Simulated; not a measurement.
# Gap series from Au(110) / 4.75 Å vacuum / Au(110), part 2 of 2

The current across several gaps between the same faces, first Au(110) / 4.75 Å vacuum / Au(110).

unnamed code; plane-wave DFT, PBE, PAW files; density and current solved under bias between two reservoirs (Landauer), atoms on ideal sites.

So far, I/V at the lowest positive bias, per cell (G₀): step 2 (the sweep at 4.75 Å) 0.0727; step 3 (another cell, gap 6.5 A, plane to plane) 0.00208.

### Step 4. The sweep at 3.25 Å, gap 3.25 A, plane to plane

The gap changes to 3.25 Å.

The cell differs from the one that the last finished run ended in (c 66.640 → 63.390 Å).

input.yaml reads:

```yaml
crystal:
  lattice:
    - [2.8837582304, 0.0, 0.0]
    - [0.0, 4.07825, 0.0]
    - [0.0, 0.0, 63.390131686]
  atoms:
    - { symbol: Au, position: [0.0, 0.0, 0.1104272828] }
    - { symbol: Au, position: [0.5, 0.5, 0.1331733961] }
    - { symbol: Au, position: [0.0, 0.0, 0.1559195094] }
    - { symbol: Au, position: [0.5, 0.5, 0.1786656226] }
    - { symbol: Au, position: [0.0, 0.0, 0.2014117359] }
    - { symbol: Au, position: [0.5, 0.5, 0.2241578491] }
    - { symbol: Au, position: [0.0, 0.0, 0.2469039624] }
    - { symbol: Au, position: [0.5, 0.5, 0.2696500757] }
    - { symbol: Au, position: [0.0, 0.0, 0.2923961889] }
    - { symbol: Au, position: [0.5, 0.5, 0.3151423022] }
    - { symbol: Au, position: [0.0, 0.0, 0.3378884155] }
    - { symbol: Au, position: [0.5, 0.5, 0.3606345287] }
    - { symbol: Au, position: [0.0, 0.0, 0.383380642] }
    - { symbol: Au, position: [0.5, 0.5, 0.4061267553] }
    - { symbol: Au, position: [0.0, 0.0, 0.4288728685] }
    - { symbol: Au, position: [0.5, 0.5, 0.4516189818] }
    - { symbol: Au, position: [0.0, 0.0, 0.4743650951] }
    - { symbol: Au, position: [0.0, 0.0, 0.5256349049] }
    - { symbol: Au, position: [0.5, 0.5, 0.5483810182] }
    - { symbol: Au, position: [0.0, 0.0, 0.5711271315] }
    - { symbol: Au, position: [0.5, 0.5, 0.5938732447] }
    - { symbol: Au, position: [0.0, 0.0, 0.616619358] }
    - { symbol: Au, position: [0.5, 0.5, 0.6393654713] }
    - { symbol: Au, position: [0.0, 0.0, 0.6621115845] }
    - { symbol: Au, position: [0.5, 0.5, 0.6848576978] }
    - { symbol: Au, position: [0.0, 0.0, 0.7076038111] }
    - { symbol: Au, position: [0.5, 0.5, 0.7303499243] }
    - { symbol: Au, position: [0.0, 0.0, 0.7530960376] }
    - { symbol: Au, position: [0.5, 0.5, 0.7758421509] }
    - { symbol: Au, position: [0.0, 0.0, 0.7985882641] }
    - { symbol: Au, position: [0.5, 0.5, 0.8213343774] }
    - { symbol: Au, position: [0.0, 0.0, 0.8440804906] }
    - { symbol: Au, position: [0.5, 0.5, 0.8668266039] }
    - { symbol: Au, position: [0.0, 0.0, 0.8895727172] }
kpoints:
  mp_grid: { grid: [7, 5, 1] }
hamiltonian:
  xc: pbe
scf:
  occupations: { method: fermi_dirac, width: 0.1 }
  max_iter: 80
output:
  current_voltage:
    leads: [[7, 9], [24, 26]]
    bias: [0.6]
    kmesh: [14, 10]
    de: 0.036
    electrode_ends: [16, 17]
  write_potential: true
  write_density: true
  volumetric_format: npy
```

Command:

```
$ dft run input.yaml --threads 4 --pin off --max-ram 15360MiB --backend cpu --events-out ev --progress --plain --runs-dir out
```

Numbers of over 12 decimals in the logs are rounded to 6 here.

Log:

```text
[...]
Crystal: 34 atoms, lattice volume = 745.511 Å³
Basis set: ecut = 420 eV, 14567 PW (Γ)
Bands: 388, of which v1, the nominal top of the filled ones, is band 323 counted from 1 (322 counted from 0)
Symmetry: 8 space group operations
[...]
k-points: 12 of 35
[...]
k-point 2: bands = [... 319 lower, 13.0741, 13.0869, 13.1257, 13.1350, 13.1462, 13.1462, 13.1484, 13.1884, ... 61 higher]
  k-point 11: bands = [... 319 lower, 15.8574, 16.2202, 16.3017, 16.3344, 16.4653, 16.8443, 16.9352, 16.9691, ... 61 higher]
--- Current–voltage curve ---
[...]
electrodes : end at 30.07 and 33.32 Å
  density    : 404 bands, filled at a thermal energy of 1.000e-1 eV; current at 300 K
[...]
At 0 V the conductance is 4.9076e-5 S, 4.1729e14 S/m².
[key lines of the parts left out:]
SCF converged after 8 iterations
Free energy (F): -447074.387444 eV
Fermi energy:    14.891008 eV
```

Wall time 16 min (4 threads of Arm Neoverse V1, shared host); peak memory 8 GiB; 62 min of CPU time.

Numbers from this step:

- free energy: -447074.3874 eV
- energy at zero smearing: -447074.2470 eV
- Fermi energy: 14.89 eV
- conductance at 0 V: 4.17e14 S/m²
- conductance at 0 V per cell: 0.6334 G₀
- current at 0.6 V: 2.88e-5 A
- voltage drop at 0.6 V: 0.3610 V
- I/V at the lowest positive bias, per cell: 0.6202 G₀

Cell area 11.761 Å². The current through one cell, I by bias:

| bias (V) | current through one cell, I (μA) |
| --- | --- |
| 0.000 | 0 |
| 0.600 | 28.8 |

I/V at 0.6 V is 0.6202 G0 per cell, against 0.002077 at 6.5 Å.

By hand for the two widest gaps: β = ln(0.0727/0.00208) / (6.5 − 4.75) Å = 2.03 Å⁻¹, and ħ²β²/8m = 0.9525 eV Å² × β² = 3.93 eV.

### Step 5. Cost and result by level

Times are for 4 threads of Arm Neoverse V1, shared host. The runs compared:

| no. | gap (A, plane to plane) | I/V at the lowest positive bias, per cell (G₀) | current at 0.6 V (A) | time | memory (GiB) |
| --- | --- | --- | --- | --- | --- |
| 1 | 3.25 | 0.6202 | 2.88e-5 | 16 min | 8.0 |
| 2 | 4.75 | 0.07274 | 3.38e-6 | 17 min | 9.2 |
| 3 | 6.5 | 0.002077 | 9.65e-8 | 18 min | 8.3 |

The runs together. Table of transmission per spin at 0 V, zone mean by energy, zero at the Fermi level:

| energy (eV) | 3.25 | 4.75 | 6.5 |
| --- | --- | --- | --- |
| -0.288 | 0.527 | 0.0492 | 0.00112 |
| -0.252 | 0.608 | 0.0639 | 0.00159 |
| -0.216 | 0.617 | 0.0681 | 0.00175 |
| -0.180 | 0.609 | 0.0673 | 0.00174 |
| -0.144 | 0.600 | 0.0640 | 0.00165 |
| -0.108 | 0.632 | 0.0700 | 0.00186 |
| -0.072 | 0.639 | 0.0725 | 0.00196 |
| -0.036 | 0.643 | 0.0765 | 0.00211 |
| 0.000 | 0.611 | 0.0694 | 0.00193 |
| 0.036 | 0.643 | 0.0742 | 0.00210 |
| 0.072 | 0.650 | 0.0775 | 0.00222 |
| 0.108 | 0.633 | 0.0745 | 0.00217 |
| 0.144 | 0.657 | 0.0778 | 0.00230 |
| 0.180 | 0.665 | 0.0799 | 0.00239 |
| 0.216 | 0.657 | 0.0806 | 0.00246 |
| 0.252 | 0.644 | 0.0782 | 0.00244 |
| 0.288 | 0.672 | 0.0821 | 0.00258 |

### Step 6. Results

```
I/V at 0.6 V, gap 3.25 Å                      : 0.6202 G0 per cell
I/V at 0.6 V, gap 4.75 Å                      : 0.07274 G0 per cell
I/V at 0.6 V, gap 6.5 Å                       : 0.002077 G0 per cell
decay constant β over all gaps                : 1.76 Å⁻¹
decay constant β between the two widest gaps  : 2.03 Å⁻¹
apparent barrier ħ²β²/8m from the widest gaps : 3.93 eV
```

Between the two widest gaps the current (at 0.6 V) falls by a factor of 7.6 per ångström (β = 2.0 Å⁻¹), an apparent barrier of 3.9 eV. The gaps are counted from plane to plane of nuclei. Over all gaps β is 1.8 Å⁻¹, lower, since the current saturates towards contact (0.62 G0 per cell at 3.25 Å). An apparent barrier under the work function is expected while the two surface potentials overlap. At 0.6 V the share of the bias that falls between the cuts in the two leads rises from 60 % at 3.25 Å to 99.3 % at 6.5 Å. On every other k-point the current at 4.75 Å differs by up to 1.6 % (at 0.6 V), a sign, though no proof, that the mesh serves. Spin-orbit coupling is left out, which matters for Au.

[Logs are printed without paths, hosts, clocks, repeated set-up lines and the standing remarks that a program may print on its own settings, such as how far it seeks lower states.]

[Hosts, paths, dates, database ids (printed as entryN), source tags and the programs' standing remarks are cut or masked in the printed files.]
